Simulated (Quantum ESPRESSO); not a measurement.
## Magnetic state of Mn3GaC from several starts

Wanted: the moments of Mn3GaC and the energy of each order that was tried.

Method: PBEsol; plane waves with GBRV 1.5 PBEsol potentials, no spin-orbit coupling, in Quantum ESPRESSO 7.5.

### 1. Starting point

Symmetry: Pm-3m, No. 221, cubic system. Conventional cell: a = 3.896 Å, b = 3.896 Å, c = 3.896 Å, α = 90.00°, β = 90.00°, γ = 90.00°. Nearest to Mn lie 2 C at 1.95 Å and 8 Mn at 2.75 Å and 4 Ga at 2.75 Å. Nearest to Ga lie 12 Mn at 2.75 Å. Nearest to C lie 6 Mn at 1.95 Å. Farther neighbours are not listed.

Structure file:

```cif
data_structure
_symmetry_space_group_name_H-M 'Pm-3m'
_symmetry_Int_Tables_number 221
_cell_length_a 3.8960
_cell_length_b 3.8960
_cell_length_c 3.8960
_cell_angle_alpha 90.000
_cell_angle_beta 90.000
_cell_angle_gamma 90.000
_cell_volume 59.14
loop_
_atom_site_label
_atom_site_type_symbol
_atom_site_symmetry_multiplicity
_atom_site_Wyckoff_symbol
_atom_site_fract_x
_atom_site_fract_y
_atom_site_fract_z
_atom_site_occupancy
Mn1 Mn 3 c 0.00000 0.50000 0.50000 1
Ga1 Ga 1 a 0.00000 0.00000 0.00000 1
C1 C 1 b 0.50000 0.50000 0.50000 1
```

The cell comes from the Crystallography Open Database.

### 2. Start 1: ferro +++

The signs are those of the starting moments on the seeded atoms, the atoms that are given a moment.

The input, pw.in:

```
&CONTROL
  calculation = 'scf'
  prefix = 'pwscf'
  outdir = './tmp'
  pseudo_dir = './pseudo'
  disk_io = 'nowf'
/
&SYSTEM
  ibrav = 0
  nat = 5
  ntyp = 3
  ecutwfc = 40
  ecutrho = 280
  nbnd = 50
  occupations = 'smearing'
  smearing = 'fd'
  degauss = 0.00734986
  nspin = 2
  starting_magnetization(1) = 0.2333
  starting_magnetization(2) = 0
  starting_magnetization(3) = 0
/
&ELECTRONS
  conv_thr = 1d-08
  electron_maxstep = 150
  mixing_beta = 0.3
/
ATOMIC_SPECIES
Mn     54.9380 mn_pbesol_v1.5.uspp.F.UPF
Ga     69.7230 ga_pbesol_v1.4.uspp.F.UPF
C      12.0110 c_pbesol_v1.2.uspp.F.UPF
CELL_PARAMETERS angstrom
   3.8960000000    0.0000000000    0.0000000000
   0.0000000000    3.8960000000    0.0000000000
   0.0000000000    0.0000000000    3.8960000000
ATOMIC_POSITIONS crystal
Mn      0.0000000000    0.5000000000    0.5000000000
Mn      0.5000000000    0.0000000000    0.5000000000
Mn      0.5000000000    0.5000000000    0.0000000000
Ga      0.0000000000    0.0000000000    0.0000000000
C       0.5000000000    0.5000000000    0.5000000000
K_POINTS automatic
6 6 6 0 0 0
```

The run is started by

```console
> OMP_NUM_THREADS=1 mpirun -n 4 pw.x -nk 4 -in pw.in > pw.out
```

What it wrote:

```text
Program PWSCF v.7.5 starts

     Message from routine setup:
     using ibrav=0 with symmetry is DISCOURAGED, use correct ibrav instead

     K-points division:     npool     =       4
     Subspace diagonalization in iterative solution of the eigenvalue problem:

     G-vector sticks info
     --------------------
     sticks:   dense  smooth     PW     G-vecs:    dense   smooth      PW
     Sum        1201     681    221                31463    13613    2373

     Using Slab Decomposition

     bravais-lattice index     =            0
     lattice parameter (alat)  =       7.3624  a.u.
     unit-cell volume          =     399.0740 (a.u.)^3
     number of atoms/cell      =            5
     number of atomic types    =            3
     number of electrons       =        68.00
     number of Kohn-Sham states=           50
     kinetic-energy cutoff     =      40.0000  Ry
     charge density cutoff     =     280.0000  Ry
     scf convergence threshold =      1.0E-08
     mixing beta               =       0.3000
     number of iterations used =            8  plain     mixing
     Exchange-correlation= SLA  PW   PSX  PSC
                           (   1   4  10   8   0   0   0)

     celldm(1)=   7.362373  celldm(2)=   0.000000  celldm(3)=   0.000000
     celldm(4)=   0.000000  celldm(5)=   0.000000  celldm(6)=   0.000000

     crystal axes: (cart. coord. in units of alat)
               a(1) = (   1.000000   0.000000   0.000000 )
               a(2) = (   0.000000   1.000000   0.000000 )
               a(3) = (   0.000000   0.000000   1.000000 )

     reciprocal axes: (cart. coord. in units 2 pi/alat)
               b(1) = (  1.000000  0.000000  0.000000 )
               b(2) = (  0.000000  1.000000  0.000000 )
               b(3) = (  0.000000  0.000000  1.000000 )

     PseudoPot. # 1 for Mn read from file:
     mn_pbesol_v1.5.uspp.F.UPF
     Pseudo is Ultrasoft + core correction, Zval = 15.0
     Generated by new atomic code, or converted to UPF format
     Using radial grid of  859 points,  6 beta functions with:
                l(1) =   0
                l(2) =   0
                l(3) =   1
                l(4) =   1
                l(5) =   2
                l(6) =   2
     Q(r) pseudized with  8 coefficients,  rinner =    0.950   0.950   0.950
                                                       0.950   0.950

     PseudoPot. # 2 for Ga read from file:
     ga_pbesol_v1.4.uspp.F.UPF
     Pseudo is Ultrasoft + core correction, Zval = 19.0
     Generated by new atomic code, or converted to UPF format
     Using radial grid of  871 points,  6 beta functions with:
                l(1) =   0
                l(2) =   0
                l(3) =   1
                l(4) =   1
                l(5) =   2
                l(6) =   2
     Q(r) pseudized with  8 coefficients,  rinner =    1.250   1.250   1.250
                                                       1.250   1.250

     PseudoPot. # 3 for C  read from file:
     c_pbesol_v1.2.uspp.F.UPF
     Pseudo is Ultrasoft + core correction, Zval =  4.0
     Generated by new atomic code, or converted to UPF format
     Using radial grid of  721 points,  4 beta functions with:
                l(1) =   0
                l(2) =   0
                l(3) =   1
                l(4) =   1
     Q(r) pseudized with  8 coefficients,  rinner =    1.100   1.100   1.100

     atomic species   valence    mass     pseudopotential
     Mn               15.00    54.93800     Mn( 1.00)
     Ga               19.00    69.72300     Ga( 1.00)
     C                 4.00    12.01100     C ( 1.00)

     Starting magnetic structure
     atomic species   magnetization
     Mn              0.233
     Ga              0.000
     C               0.000

     48 Sym. Ops., with inversion, found

   Cartesian axes

     site n.     atom                  positions (alat units)
         1        Mn     tau(   1) = (   0.0000000   0.5000000   0.5000000  )
         2        Mn     tau(   2) = (   0.5000000   0.0000000   0.5000000  )
         3        Mn     tau(   3) = (   0.5000000   0.5000000   0.0000000  )
         4        Ga     tau(   4) = (   0.0000000   0.0000000   0.0000000  )
         5        C      tau(   5) = (   0.5000000   0.5000000   0.5000000  )

     number of k points=    20  Fermi-Dirac smearing, width (Ry)=  0.0073
                       cart. coord. in units 2pi/alat
        k(    1) = (   0.0000000   0.0000000   0.0000000), wk =   0.0046296
        k(    2) = (   0.0000000   0.0000000   0.1666667), wk =   0.0277778
        k(    3) = (   0.0000000   0.0000000   0.3333333), wk =   0.0277778
        k(    4) = (   0.0000000   0.0000000  -0.5000000), wk =   0.0138889
        k(    5) = (   0.0000000   0.1666667   0.1666667), wk =   0.0555556
        [... 15 further k-points ...]

     Dense  grid:    31463 G-vectors     FFT dimensions: (  40,  40,  40)

     Smooth grid:    13613 G-vectors     FFT dimensions: (  30,  30,  30)

     Check: negative core charge=   -0.000054
     Generating pointlists ...
     new r_m :   0.2063 (alat units)  1.5185 (a.u.) for type    1
     new r_m :   0.2917 (alat units)  2.1475 (a.u.) for type    2
     new r_m :   0.2063 (alat units)  1.5185 (a.u.) for type    3

     Initial potential from superposition of free atoms

     starting charge      65.4997, renormalised to      68.0000
     Starting wfcs are   55 randomized atomic wfcs

     Self-consistent Calculation

     iteration #  1     ecut=    40.00 Ry     beta= 0.30
     Davidson diagonalization with overlap
     ethr =  1.00E-02,  avg # of iterations =  3.1

     total energy              =   -1057.66585357 Ry
     estimated scf accuracy    <       9.68528061 Ry

     total magnetization       =     5.50 Bohr mag/cell
     absolute magnetization    =     5.86 Bohr mag/cell

     iteration #  2     ecut=    40.00 Ry     beta= 0.30
     Davidson diagonalization with overlap
     ethr =  1.00E-02,  avg # of iterations =  2.0

     total energy              =   -1059.62746985 Ry
     estimated scf accuracy    <       0.51561312 Ry

     total magnetization       =     7.30 Bohr mag/cell
     absolute magnetization    =     8.00 Bohr mag/cell

     iteration #  3     ecut=    40.00 Ry     beta= 0.30
     Davidson diagonalization with overlap
     ethr =  7.58E-04,  avg # of iterations =  2.5

     total energy              =   -1059.72439010 Ry
     estimated scf accuracy    <       0.07357381 Ry

     total magnetization       =     6.95 Bohr mag/cell
     absolute magnetization    =     7.66 Bohr mag/cell

     [... further iterations left out ...]

     iteration # 11     ecut=    40.00 Ry     beta= 0.30
     Davidson diagonalization with overlap
     ethr =  2.72E-08,  avg # of iterations =  2.5

     total energy              =   -1059.74402071 Ry
     estimated scf accuracy    <       0.00000288 Ry

     total magnetization       =     5.62 Bohr mag/cell
     absolute magnetization    =     6.35 Bohr mag/cell

     iteration # 12     ecut=    40.00 Ry     beta= 0.30
     Davidson diagonalization with overlap
     ethr =  4.24E-09,  avg # of iterations =  3.7

     total energy              =   -1059.74402987 Ry
     estimated scf accuracy    <       0.00000209 Ry

     total magnetization       =     5.59 Bohr mag/cell
     absolute magnetization    =     6.32 Bohr mag/cell

     iteration # 13     ecut=    40.00 Ry     beta= 0.30
     Davidson diagonalization with overlap
     ethr =  3.07E-09,  avg # of iterations =  2.0

     total energy              =   -1059.74403022 Ry
     estimated scf accuracy    <       0.00000004 Ry

     total magnetization       =     5.59 Bohr mag/cell
     absolute magnetization    =     6.32 Bohr mag/cell

     iteration # 14     ecut=    40.00 Ry     beta= 0.30
     Davidson diagonalization with overlap
     ethr =  6.08E-11,  avg # of iterations =  2.7

     Magnetic moment per site  (integrated on atomic sphere of radius R)
     atom   1 (R=0.206)  charge= 12.0094  magn=  1.7183
     atom   2 (R=0.206)  charge= 12.0094  magn=  1.7183
     atom   3 (R=0.206)  charge= 12.0094  magn=  1.7183
     atom   4 (R=0.292)  charge= 17.6212  magn= -0.1137
     atom   5 (R=0.206)  charge=  3.0535  magn= -0.1574

     End of self-consistent calculation

     [... lines left out ...]
     the Fermi energy is    15.7302 ev

!    total energy              =   -1059.74403049 Ry
     estimated scf accuracy    <          8.1E-09 Ry
     smearing contrib. (-TS)   =      -0.01266760 Ry
     internal energy E=F+TS    =   -1059.73136289 Ry

     The total energy is F=E-TS. E is the sum of the following terms:
     one-electron contribution =    -591.88559462 Ry
     hartree contribution      =     331.46266776 Ry
     xc contribution           =    -130.53184124 Ry
     ewald contribution        =    -668.77659479 Ry

     total magnetization       =     5.60 Bohr mag/cell
     absolute magnetization    =     6.32 Bohr mag/cell

     convergence has been achieved in  14 iterations

=------------------------------------------------------------------------------=
   JOB DONE.
=------------------------------------------------------------------------------=
```

It took 23 s on 4 MPI ranks of Arm Neoverse V1, shared host; peak memory 0.41 GiB.

Spin moment in the atom's sphere by atom:

```
atom  spin moment in the atom's sphere (μB)
 Mn1                                   1.72
 Mn2                                   1.72
 Mn3                                   1.72
 Ga4                                  -0.11
  C5                                  -0.16
```

Read from the output:

* smearing term TS: 0.1724 eV
* magnetization: 5.597 μB
* absolute magnetization: 6.324 μB
* final state: ferromagnetic

### 3. Run 2, typed as ferri ++−

The input, pw.in:

```
&CONTROL
  calculation = 'scf'
  prefix = 'pwscf'
  outdir = './tmp'
  pseudo_dir = './pseudo'
  disk_io = 'nowf'
/
&SYSTEM
  ibrav = 0
  nat = 5
  ntyp = 4
  ecutwfc = 40
  ecutrho = 280
  nbnd = 46
  occupations = 'smearing'
  smearing = 'fd'
  degauss = 0.00734986
  nspin = 2
  starting_magnetization(1) = 0.2333
  starting_magnetization(2) = -0.2333
  starting_magnetization(3) = 0
  starting_magnetization(4) = 0
/
&ELECTRONS
  conv_thr = 1d-08
  electron_maxstep = 150
  mixing_beta = 0.3
/
ATOMIC_SPECIES
Mn1    54.9380 mn_pbesol_v1.5.uspp.F.UPF
Mn2    54.9380 mn_pbesol_v1.5.uspp.F.UPF
Ga     69.7230 ga_pbesol_v1.4.uspp.F.UPF
C      12.0110 c_pbesol_v1.2.uspp.F.UPF
CELL_PARAMETERS angstrom
   3.8960000000    0.0000000000    0.0000000000
   0.0000000000    3.8960000000    0.0000000000
   0.0000000000    0.0000000000    3.8960000000
ATOMIC_POSITIONS crystal
Mn1     0.0000000000    0.5000000000    0.5000000000
Mn1     0.5000000000    0.0000000000    0.5000000000
Mn2     0.5000000000    0.5000000000    0.0000000000
Ga      0.0000000000    0.0000000000    0.0000000000
C       0.5000000000    0.5000000000    0.5000000000
K_POINTS automatic
6 6 6 0 0 0
```

What it wrote:

```text
[banner, memory and clock lines left out]
Program PWSCF v.7.5 starts

     Message from routine setup:
     using ibrav=0 with symmetry is DISCOURAGED, use correct ibrav instead

     bravais-lattice index     =            0
     lattice parameter (alat)  =       7.3624  a.u.
     unit-cell volume          =     399.0740 (a.u.)^3
     number of atoms/cell      =            5
     number of atomic types    =            4
     number of electrons       =        68.00
     number of Kohn-Sham states=           46
     kinetic-energy cutoff     =      40.0000  Ry
     charge density cutoff     =     280.0000  Ry
     scf convergence threshold =      1.0E-08
     mixing beta               =       0.3000
     number of iterations used =            8  plain     mixing
     Exchange-correlation= SLA  PW   PSX  PSC
                           (   1   4  10   8   0   0   0)

     celldm(1)=   7.362373  celldm(2)=   0.000000  celldm(3)=   0.000000
     celldm(4)=   0.000000  celldm(5)=   0.000000  celldm(6)=   0.000000

     crystal axes: (cart. coord. in units of alat)
               a(1) = (   1.000000   0.000000   0.000000 )
               a(2) = (   0.000000   1.000000   0.000000 )
               a(3) = (   0.000000   0.000000   1.000000 )

     reciprocal axes: (cart. coord. in units 2 pi/alat)
               b(1) = (  1.000000  0.000000  0.000000 )
               b(2) = (  0.000000  1.000000  0.000000 )
               b(3) = (  0.000000  0.000000  1.000000 )

     PseudoPot. # 1 for Mn read from file:
     mn_pbesol_v1.5.uspp.F.UPF
     Pseudo is Ultrasoft + core correction, Zval = 15.0

     PseudoPot. # 2 for Mn read from file:
     mn_pbesol_v1.5.uspp.F.UPF
     Pseudo is Ultrasoft + core correction, Zval = 15.0

     PseudoPot. # 3 for Ga read from file:
     ga_pbesol_v1.4.uspp.F.UPF
     Pseudo is Ultrasoft + core correction, Zval = 19.0

     PseudoPot. # 4 for C  read from file:
     c_pbesol_v1.2.uspp.F.UPF
     Pseudo is Ultrasoft + core correction, Zval =  4.0

     atomic species   valence    mass     pseudopotential
     Mn1              15.00    54.93800     Mn( 1.00)
     Mn2              15.00    54.93800     Mn( 1.00)
     Ga               19.00    69.72300     Ga( 1.00)
     C                 4.00    12.01100     C ( 1.00)

     Starting magnetic structure
     atomic species   magnetization
     Mn1             0.233
     Mn2            -0.233
     Ga              0.000
     C               0.000

     16 Sym. Ops., with inversion, found

   Cartesian axes

     site n.     atom                  positions (alat units)
         1        Mn1    tau(   1) = (   0.0000000   0.5000000   0.5000000  )
         2        Mn1    tau(   2) = (   0.5000000   0.0000000   0.5000000  )
         3        Mn2    tau(   3) = (   0.5000000   0.5000000   0.0000000  )
         4        Ga     tau(   4) = (   0.0000000   0.0000000   0.0000000  )
         5        C      tau(   5) = (   0.5000000   0.5000000   0.5000000  )

     number of k points=    40  Fermi-Dirac smearing, width (Ry)=  0.0073
                       cart. coord. in units 2pi/alat
        k(    1) = (   0.0000000   0.0000000   0.0000000), wk =   0.0046296
        k(    2) = (   0.0000000   0.0000000   0.1666667), wk =   0.0092593
        k(    3) = (   0.0000000   0.0000000   0.3333333), wk =   0.0092593
        k(    4) = (   0.0000000   0.0000000  -0.5000000), wk =   0.0046296
        k(    5) = (   0.0000000   0.1666667   0.1666667), wk =   0.0370370
        [... 35 further k-points ...]

     Dense  grid:    31463 G-vectors     FFT dimensions: (  40,  40,  40)

     Smooth grid:    13613 G-vectors     FFT dimensions: (  30,  30,  30)

     Check: negative core charge=   -0.000054
     Generating pointlists ...
     new r_m :   0.2063 (alat units)  1.5185 (a.u.) for type    1
     new r_m :   0.2063 (alat units)  1.5185 (a.u.) for type    2
     new r_m :   0.2917 (alat units)  2.1475 (a.u.) for type    3
     new r_m :   0.2063 (alat units)  1.5185 (a.u.) for type    4

     Initial potential from superposition of free atoms

     starting charge      65.4997, renormalised to      68.0000
     Starting wfcs are   55 randomized atomic wfcs

     Self-consistent Calculation

     iteration #  1     ecut=    40.00 Ry     beta= 0.30
     Davidson diagonalization with overlap
     ethr =  1.00E-02,  avg # of iterations =  2.2

     total energy              =   -1057.69870354 Ry
     estimated scf accuracy    <       9.65670599 Ry

     total magnetization       =     1.67 Bohr mag/cell
     absolute magnetization    =     6.45 Bohr mag/cell

     iteration #  2     ecut=    40.00 Ry     beta= 0.30
     Davidson diagonalization with overlap
     ethr =  1.00E-02,  avg # of iterations =  2.1

     total energy              =   -1059.63202536 Ry
     estimated scf accuracy    <       0.43301843 Ry

     total magnetization       =     2.68 Bohr mag/cell
     absolute magnetization    =     8.07 Bohr mag/cell

     [... further iterations left out ...]

     iteration # 19     ecut=    40.00 Ry     beta= 0.30
     Davidson diagonalization with overlap
     ethr =  1.87E-10,  avg # of iterations =  2.1

     total energy              =   -1059.73768016 Ry
     estimated scf accuracy    <       0.00000006 Ry

     total magnetization       =     0.70 Bohr mag/cell
     absolute magnetization    =     5.89 Bohr mag/cell

     iteration # 20     ecut=    40.00 Ry     beta= 0.30
     Davidson diagonalization with overlap
     ethr =  8.64E-11,  avg # of iterations =  2.4

     Magnetic moment per site  (integrated on atomic sphere of radius R)
     atom   1 (R=0.206)  charge= 11.9973  magn=  1.3768
     atom   2 (R=0.206)  charge= 11.9973  magn=  1.3768
     atom   3 (R=0.206)  charge= 12.0005  magn= -2.0608
     atom   4 (R=0.292)  charge= 17.6316  magn= -0.0334
     atom   5 (R=0.206)  charge=  3.0611  magn= -0.0287

     End of self-consistent calculation

     [... lines left out ...]
     the Fermi energy is    15.6582 ev

!    total energy              =   -1059.73768026 Ry
     estimated scf accuracy    <          6.1E-09 Ry
     smearing contrib. (-TS)   =      -0.01059028 Ry
     internal energy E=F+TS    =   -1059.72708998 Ry

     The total energy is F=E-TS. E is the sum of the following terms:
     one-electron contribution =    -591.70510204 Ry
     hartree contribution      =     331.24417709 Ry
     xc contribution           =    -130.48957024 Ry
     ewald contribution        =    -668.77659479 Ry

     total magnetization       =     0.70 Bohr mag/cell
     absolute magnetization    =     5.90 Bohr mag/cell

     convergence has been achieved in  20 iterations
```

The job ended after 52 s (4 MPI ranks; peak memory 0.46 GiB; 3.5 min of CPU time).

Spin moment in the atom's sphere by atom:

```
atom  spin moment in the atom's sphere (μB)
 Mn1                                   1.38
 Mn2                                   1.38
 Mn3                                  -2.06
 Ga4                                  -0.03
  C5                                  -0.03
```

This step gave:

| Item | Value |
| --- | --- |
| smearing term TS | 0.1441 eV |
| magnetization | 0.703 μB |
| absolute magnetization | 5.896 μB |
| final state | ferrimagnetic |

[end of part 1 of 2]

[Logs and program files are shortened in this print: banners, set-up blocks, solver, clock and traceback lines can be left out without a mark of their own.]

[Logs are printed without paths, hosts, clocks, repeated set-up lines and the standing remarks that a program may print on its own settings, such as how far it seeks lower states.]

[Hosts, paths, dates, database ids (printed as entryN), source tags and the programs' standing remarks are cut or masked in the printed files.]

[Where a cell is said to come from a database of computed structures, the database is the Materials Project.]
